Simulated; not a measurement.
## Band gap of BeS (honeycomb bilayer) from density functionals to GW

Wanted: a ladder of band gaps for BeS (honeycomb bilayer), cheapest first.

Program: an electronic-structure code. Level of theory: density functionals, hybrids and G0W0, plane waves, PAW. Results are calculated unless marked as measured.

Report form: the programs' logs are mostly left out.

### 1. Set-up

The cell holds 4 atoms: 2 Be and 2 S. Cell: a = 3.428 Å, b = 3.428 Å, c = 29.600 Å, α = 90.0°, β = 90.0°, γ = 120.0°. Regions: layer 1 (BeS-hc), 2 atoms (1 Be and 1 S); layer 2 (BeS-hc), 2 atoms (1 Be and 1 S). Vacuum lies along c.

The structure was relaxed with PBEsol-D3(BJ). The runs that relaxed it are not among those shown. The default PAW set here is soft_2. Its files were made with PBE. The Coulomb interaction is cut off across the vacuum.

### 2. PBEsol on the 6×6×1 mesh

The cheap functional maps the bands first; the places of the edges decide which points the dearer methods must see.

This step: DFT, PBEsol, plane waves, PAW.

Input file input.yaml:

```yaml
crystal:
  lattice:
    - [3.4279533215, 0.0, 0.0]
    - [-1.7139766608, 2.9686946594, 0.0]
    - [0.0, 0.0, 29.6]
  atoms:
    - { symbol: Be, position: [0.3333333333, 0.6666666667, 0.4498590518] }
    - { symbol: S, position: [0.6666666667, 0.3333333333, 0.4460647777] }
    - { symbol: Be, position: [0.6666666667, 0.3333333333, 0.5462707596] }
    - { symbol: S, position: [0.0, 0.0, 0.5539352223] }
  periodic: [true, true, false]
kpoints:
  mp_grid: { grid: [6, 6, 1] }
  band_path:
    path:
      - [0, 0, 0]
      - [0.5, 0, 0]
      - [0.3333333333333, 0.3333333333333, 0]
      - [0, 0, 0]
    npoints: 10
hamiltonian:
  xc: pbesol
scf:
  occupations: { method: fermi_dirac, width: 0.02 }
  n_extra_bands: 5
output:
  eigenvalues: true
  write_density: true
  write_potential: true
  elf: true
  volumetric_format: npy
```

The run is started by

```console
$ dft run input.yaml --threads 4 --pin off --max-ram 17510MiB --backend cpu --events-out ev --progress --plain --runs-dir out
```

The job ended after 2.6 s (4 threads of Arm Neoverse V1, shared host; peak memory 0.45 GiB; 9.6 s of CPU time).

Numbers from this step:

| Quantity | Value |
| --- | --- |
| filled bands | 8 |
| gap | 3.496 eV |
| valence top at | K |
| conduction bottom at | M |
| least direct gap | 3.625 eV |
| cell height | 29.60 Å |
| thickness between outer atoms | 3.193 Å |
| ionisation potential (top face) | 6.969 eV |
| electron affinity (top face) | 3.473 eV |

The gap is indirect, with the least direct gap 0.13 eV higher.

### 3. PBEsol+SOC on the 6×6×1 mesh

The many-body steps leave out spin-orbit coupling, so its effect is taken from a two-component run, with twice the bands.

This step: DFT, PBEsol with spin-orbit coupling, plane waves, PAW.

input.yaml, the sections that differ from step 2:

```yaml
kpoints:
  mp_grid: { grid: [6, 6, 1] }
  band_path:
    path: [[0.0, 0.0, 0.0], [0.5, 0.0, 0.0], [0.3333333333, 0.3333333333, 0.0]]
    npoints: 1
scf:
  occupations: { method: fixed }
  n_extra_bands: 10
magnetization:
  noncollinear: true
  spin_orbit: true
output:
  eigenvalues: true
# crystal, hamiltonian: as in step 2
```

Run time: 7.6 s. Hardware: 4 threads; peak memory 0.97 GiB.

Numbers from this step:

```
gap                             : 3.496 eV
valence top at                  : K
conduction bottom at            : M
least direct gap                : 3.624 eV
cell height                     : 29.60 Å
thickness between outer atoms   : 3.193 Å
ionisation potential (top face) : 6.969 eV
electron affinity (top face)    : 3.473 eV
```

The gap is that of PBEsol.

### 4. HSE06 on the 6×6×1 mesh

HSE06 mixes in a quarter of exact exchange at short range. Exchange couples all pairs of k points, which makes a full band path dear, so levels are read on the mesh and at chosen points.

This step: DFT, HSE06, plane waves, PAW.

Edit input.yaml of step 3 so:

```diff
@@ -17,9 +17,6 @@
 hamiltonian:
-  xc: pbesol
+  xc: hse06
 scf:
   occupations: { method: fixed }
-  n_extra_bands: 10
-magnetization:
-  noncollinear: true
-  spin_orbit: true
+  n_extra_bands: 5
 output:
```

Run time: 33 s. Hardware: 4 threads; peak memory 1.3 GiB.

This step gave:

```yaml
gap: 4.661 eV
valence_top_at: K
conduction_bottom_at: M
least_direct_gap: 4.841 eV
ionisation_potential_top_face: 7.688 eV
electron_affinity_top_face: 3.027 eV
```

The gap stands +1.16 eV against PBEsol.

### 5. G0W0@PBEsol, 6×6×1 mesh, 444 empty bands, screening to 75 eV

G0W0 replaces the xc potential by the self-energy, built once from these orbitals. Only a window of levels is corrected, while the sums run over the empty bands that the input names.

This step: G0W0 on PBEsol, plane waves, PAW.

Edit input.yaml of step 4 so:

```diff
@@ -13,11 +13,12 @@
   mp_grid: { grid: [6, 6, 1] }
-  band_path:
-    path: [[0.0, 0.0, 0.0], [0.5, 0.0, 0.0], [0.3333333333, 0.3333333333, 0.0]]
-    npoints: 1
 hamiltonian:
-  xc: hse06
+  xc: pbesol
 scf:
   occupations: { method: fixed }
-  n_extra_bands: 5
-output:
-  eigenvalues: true
+  convergence: { dr2_threshold: 1.0e-10 }
+gw:
+  n_empty_bands: 444
+  ecut_chi: 75.0
+  qp_bands: [v2, c2]
+  qp_kpoints: band_edges
+  screening: { model: contour_deformation }
```

Wall time 2.8 min (4 threads); peak memory 4 GiB; 11 min of CPU time.

This step gave:

* bands summed: 452
* plane waves in the screening matrix: 479
* G0W0 gap on the mesh: 5.607 eV
* k of the valence top: 0.3333, 0.3333, 0
* k of the conduction bottom: 0, -0.5, 0
* starting gap on the mesh: 3.496 eV
* least direct G0W0 gap on the computed points: 5.755 eV

The gap on the mesh goes from 3.50 eV to 5.61 eV, a correction of +2.11 eV. Between the two edge states, bare exchange in place of the xc potential would open the gap by 7.52 eV, and correlation takes back 5.41 eV.

### 6. The ladder

Times are wall times on 4 threads of Arm Neoverse V1, shared host, good to a factor of about two. G0W0 rows are gaps on the mesh, lowered by the amount that the mesh misses the start's edges, a rough step that assumes the same correction there, and left as they are where G0W0 moved an edge. Each GW time includes its own self-consistent start, and the row with a band path holds that path's cost.

```csv
level,mesh,"empty bands, cutoff",gap (eV),least direct gap (eV),time
PBEsol,6×6×1,-,3.50,3.63,2.6 s
PBEsol+SOC,6×6×1,-,3.50,3.62,7.6 s
HSE06,6×6×1,-,4.66,4.84,33 s
G0W0@PBEsol,6×6×1,"444, 75 eV",5.61,-,2.8 min
```

### 7. Summary of results

| Quantity | Value |
| --- | --- |
| PBEsol | 3.50 eV |
| PBEsol+SOC | 3.50 eV |
| HSE06 | 4.66 eV |
| G0W0@PBEsol | 5.61 eV (452 bands) |
| how G0W0 is read | gap on the mesh, lowered by the amount that the mesh misses the start's edges, a rough step that assumes the same correction there |
| known limits | not at the basis limit; coarse mesh for a sheet |

No functional comes within 0.25 eV of G0W0@PBEsol. Of the functionals, HSE06 lies nearest G0W0@PBEsol (−0.95 eV), at 0.20 times its time. Spin-orbit coupling changes the PBEsol gap by −0.0004 eV; only rows marked SOC hold it. Bands and cutoff are finite, so the gap is not at the basis limit. The miss can reach some tenths of an eV and take either sign; the mesh is an error of its own. The mesh in the plane is coarse for a sheet; gap and any exciton binding can still move on denser ones.

[Paths, hosts, dates, memory and timing lines, banners, echoed tables and standing remarks are left out of the program output.]

[Logs are printed without paths, hosts, clocks, repeated set-up lines and the standing remarks that a program may print on its own settings, such as how far it seeks lower states.]

[Runs of the session that timed out or met a known fault of the program may be left out.]

[Cells called generated may have been cut or substituted from an entry of the Crystallography Open Database or the Materials Project.]

[Hosts, paths, dates, database ids (printed as entryN), source tags and the programs' standing remarks are cut or masked in the printed files.]
